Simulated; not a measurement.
# BP/GaN: band offsets and transmission through a thin layer, part 6 of 6

Aim: the band alignment of BP/GaN and what a thin layer of the second crystal passes. The lead is BP zinc blende(111) and the layer set into it GaN zinc blende(111), on a common net of side 3.217 Å (+0.0 % and +0.0 % against typed lattice constants near PBE's). Layer spacings come from each crystal relaxed along the normal on that net, and the joins take bond lengths estimated from both crystals. The first steps treat the bulk crystals alone. r2SCAN has lattice constants of its own, so the true strain differs.

r2SCAN DFT, plane waves, PAW files (the session's first sound run).

So far. Step 14 (T(E) with relaxed joins, stack BP 14 / GaN 12, barrier …): At the listed wavevectors the lead's channels close after -0.24 eV and open again at +1.20 eV (grid energies). At +1.40 eV, 0.2 eV over the upper of these grid energies, the mean transmission is 8.5e-4, and at -0.44 eV it is 0.0036. In the worse lead the potential repeats within 39 meV, which the program flags as too much for a lead, so a field runs through the lead, as a polar stacking gives, or the lead is short.

## Step 16: A check of the settings

This step: r2SCAN DFT, plane waves, PAW files; ballistic transmission by layer matching, the first crystal as both leads; changed: hamiltonian.xc = "revpbe", hamiltonian.pseudopotentials = {"kind": "nc", "accuracy": "standard"}, basis.ecutwfc = "350 eV".

System of this step: BP (14) / GaN (4). The cell holds 18 atoms: 7 P, 7 B, 2 N and 2 Ga. Its edges and angles: a = 3.217 Å, b = 3.217 Å, c = 23.493 Å, α = 90.0°, β = 90.0°, γ = 120.0°. Regions: 0: BP, 14 atoms (7 P and 7 B); 1: GaN, 4 atoms (2 N and 2 Ga). The structure's axis is c.

This run repeats an earlier one, its twin (the barrier run, BP 14 / GaN 4), with four settings changed (hamiltonian.xc, hamiltonian.pseudopotentials.kind, hamiltonian.pseudopotentials.accuracy, basis.ecutwfc; files written aside). It is meant to test how the run responds to these settings. Where the input is shown as a difference, that is against the step before, not the twin.

Contents of input.yaml:

```yaml
crystal:
  lattice:
    - [3.217, 0.0, 0.0]
    - [-1.6085, 2.786003724, 0.0]
    - [0.0, 0.0, 23.4928267186]
  atoms:
    - { symbol: P, position: [0.0, 0.0, 0.0] }
    - { symbol: B, position: [0.3333333333, 0.6666666667, 0.0277911724] }
    - { symbol: P, position: [0.3333333333, 0.6666666667, 0.1114282194] }
    - { symbol: B, position: [0.6666666667, 0.3333333333, 0.1392193918] }
    - { symbol: P, position: [0.6666666667, 0.3333333333, 0.2228564388] }
    - { symbol: B, position: [0.0, 0.0, 0.2506476112] }
    - { symbol: P, position: [0.0, 0.0, 0.3342846582] }
    - { symbol: B, position: [0.3333333333, 0.6666666667, 0.3620758306] }
    - { symbol: P, position: [0.3333333333, 0.6666666667, 0.4457128775] }
    - { symbol: B, position: [0.6666666667, 0.3333333333, 0.47350405] }
    - { symbol: P, position: [0.6666666667, 0.3333333333, 0.5571410969] }
    - { symbol: B, position: [0.0, 0.0, 0.5849322694] }
    - { symbol: P, position: [0.0, 0.0, 0.6685693163] }
    - { symbol: B, position: [0.3333333333, 0.6666666667, 0.6963604887] }
    - { symbol: "N", position: [0.3333333333, 0.6666666667, 0.7639309109] }
    - { symbol: Ga, position: [0.6666666667, 0.3333333333, 0.7909293691] }
    - { symbol: "N", position: [0.6666666667, 0.3333333333, 0.873932143] }
    - { symbol: Ga, position: [0.0, 0.0, 0.9009306012] }
kpoints:
  mp_grid: { grid: [12, 12, 1] }
scf:
  occupations: { method: fixed }
  max_iter: 120
hamiltonian:
  xc: revpbe
  pseudopotentials: { kind: nc, accuracy: standard }
output:
  eigenvalues: true
  transmission:
    leads: [[6, 8]]
    kpoints: [[0.0, 0.0], [0.0, 0.4141]]
    e_range: [-1.5, 3.4]
    de: 0.06
  write_potential: true
  write_density: true
  volumetric_format: npy
basis:
  ecutwfc: "350 eV"
```

Launch:

```console
dft run input.yaml --threads 4 --pin off --max-ram 10240MiB --backend cpu --events-out ev --progress --plain --runs-dir out
```

Numbers of over 12 decimals in the logs are rounded to 6 here.

Output:

```text
Warning: basis.ecutwfc = 350 eV is below the records' recommended 1142.878222 eV, and the density's cutoff is lower with it unless basis.ecutrho_ratio is high enough to keep the records' density cutoff: compare with a run at a higher cutoff
Warning: basis.ecutrho_ratio 4 (ecutrho = 1400 eV, dense FFT grid 20×20×144): the grid does not resolve the core-correction charge of N (measure 1.14 e/Å^2.5); warned from 0.08. The energy and each atom's force then go with where the atoms sit on the grid: [figures from the program's tests cut] If this deck is also warned that a cutoff or its ratio is below what is recommended, mend that before anything below. First try basis.xc_grid, which is 1 on this run (the dense grid itself), where it is not refused (2, then 3). Above 1 the core-correction charge is laid on the exchange–correlation grid, and this warning is never given, whether or not the level is enough: [rest of the remark cut]
[...]
Crystal: 18 atoms, lattice volume = 210.556 Å³
Basis set: ecut = 350 eV, 3083 PW (Γ)
Bands: 64, of which v1, the nominal top of the filled ones, is band 46 counted from 1 (45 counted from 0)
Symmetry: 6 space group operations
[...]
k-points: 19 of 144 (time reversal used)
[...]
SCF iter   1: F=—  HF=-6325.782313 eV  |F-HF|=—  |Δ(HF+E_count)|=         —  Δρ=5.10e-1  dr2=3.16e2  ethr=3.10e-3  ⟨swp⟩=5.0  Hψ=5199  notcnv=0  defer=277
[...]
SCF iter  15: F=-6231.602704 eV  HF=-6231.602704 eV  |F-HF|=2.38e-9  |Δ(HF+E_count)|=   3.82e-8  Δρ=5.14e-6  dr2=4.91e-8  ethr=1.09e-10  ⟨swp⟩=12.8  Hψ=7486  notcnv=0
SCF 1 converged in 15 iterations: F = -6231.602704 eV  dr2 = 4.91e-8
transmission: 8 of 76 steps passed
transmission: 16 of 76 steps passed
[...]
transmission: 76 of 76 steps passed
SCF converged after 15 iterations
Free energy (F): -6231.602704 eV
[...]
Internal energy: -6231.602704 eV  (E = F + TS)
E sigma→0 (E₀):  -6231.602704 eV
Fermi energy:    10.324572 eV
[...]
--- Band table (eV; the first three rows and the last of 19) ---
  k-point 0: bands = [... 42 lower, 9.8488, 9.8488, 10.3246, 10.3246, 10.7002, 11.2190, 13.5491, 13.5491, ... 14 higher]
  k-point 1: bands = [... 42 lower, 9.6137, 9.7170, 9.8142, 10.1708, 11.0879, 11.6808, 13.2715, 13.6690, ... 14 higher]
  k-point 2: bands = [... 42 lower, 8.9270, 9.2979, 9.4067, 9.7730, 11.6792, 12.3852, 12.6730, 13.0833, ... 14 higher]
  k-point 18: bands = [... 42 lower, 6.7910, 6.8396, 7.0752, 7.3638, 12.6989, 12.7028, 12.9733, 13.6482, ... 14 higher]
--- Transmission ---
  basis      : 61 plane waves across, 38 finite elements along
  points     : 2, as listed
[...]
channels       : 0.000000e0 a spin
[...]
slowest decay  : 0.1283 /Å at (0.0000, 0.0000)
  junction   : crystal 0 to crystal 0, 9.35 to 30.23 Å
    transmission   : 0.000000e0 a spin
[...]
```

It took 11 s on 4 threads of Arm Neoverse V2, shared host; peak memory 0.47 GiB; 42 s of CPU time.

This number moved little. The mean transmission between -1.50 and +3.36 eV is 0.150 against 0.149 in the twin: no change within 1 %, at 0.52 times the CPU time.

Side by side:

```
                              quantity  this run  sound run  difference
                     Fermi energy (eV)    10.325     9.6965       0.628
                gap on the k-mesh (eV)   0.37563     1.4706       -1.09
potential step in the lower lead (meV)      85.9       52.6        33.3
```

One result that differs is the gap on the k-mesh, 0.376 eV against 1.47 eV.

## Step 17: Results

```
valence-band offset (barrier less lead)    : -1.68 eV
conduction-band offset (barrier less lead) : -1.10 eV
valence-band offset, relaxed joins         : -1.76 eV
conduction-band offset, relaxed joins      : -1.18 eV
```

In words: On joins as laid the valence offset is -1.68 eV and the conduction offset -1.10 eV. The gaps are staggered (type II): the layer blocks holes and collects electrons. The averaged potential climbs by up to 0.13 eV across a window, a built-in field, so the offset depends on where it is read. Relaxing the joins moves the cell's gap from 0.718 to 0.530 eV. The offsets join the lowest edges, whatever their valley, so carriers of one wavevector can meet a higher barrier. On relaxed joins the offsets are -1.76 and -1.18 eV, of the same type. r2SCAN still narrows gaps, if less than LDA and GGA do, and that error enters the offsets. The transmission is the mean over the listed wavevectors alone, without spin-orbit coupling.

[Logs are printed without paths, hosts, clocks, repeated set-up lines and the standing remarks that a program may print on its own settings, such as how far it seeks lower states.]

[Hosts, paths, dates, database ids (printed as entryN), source tags and the programs' standing remarks are cut or masked in the printed files.]
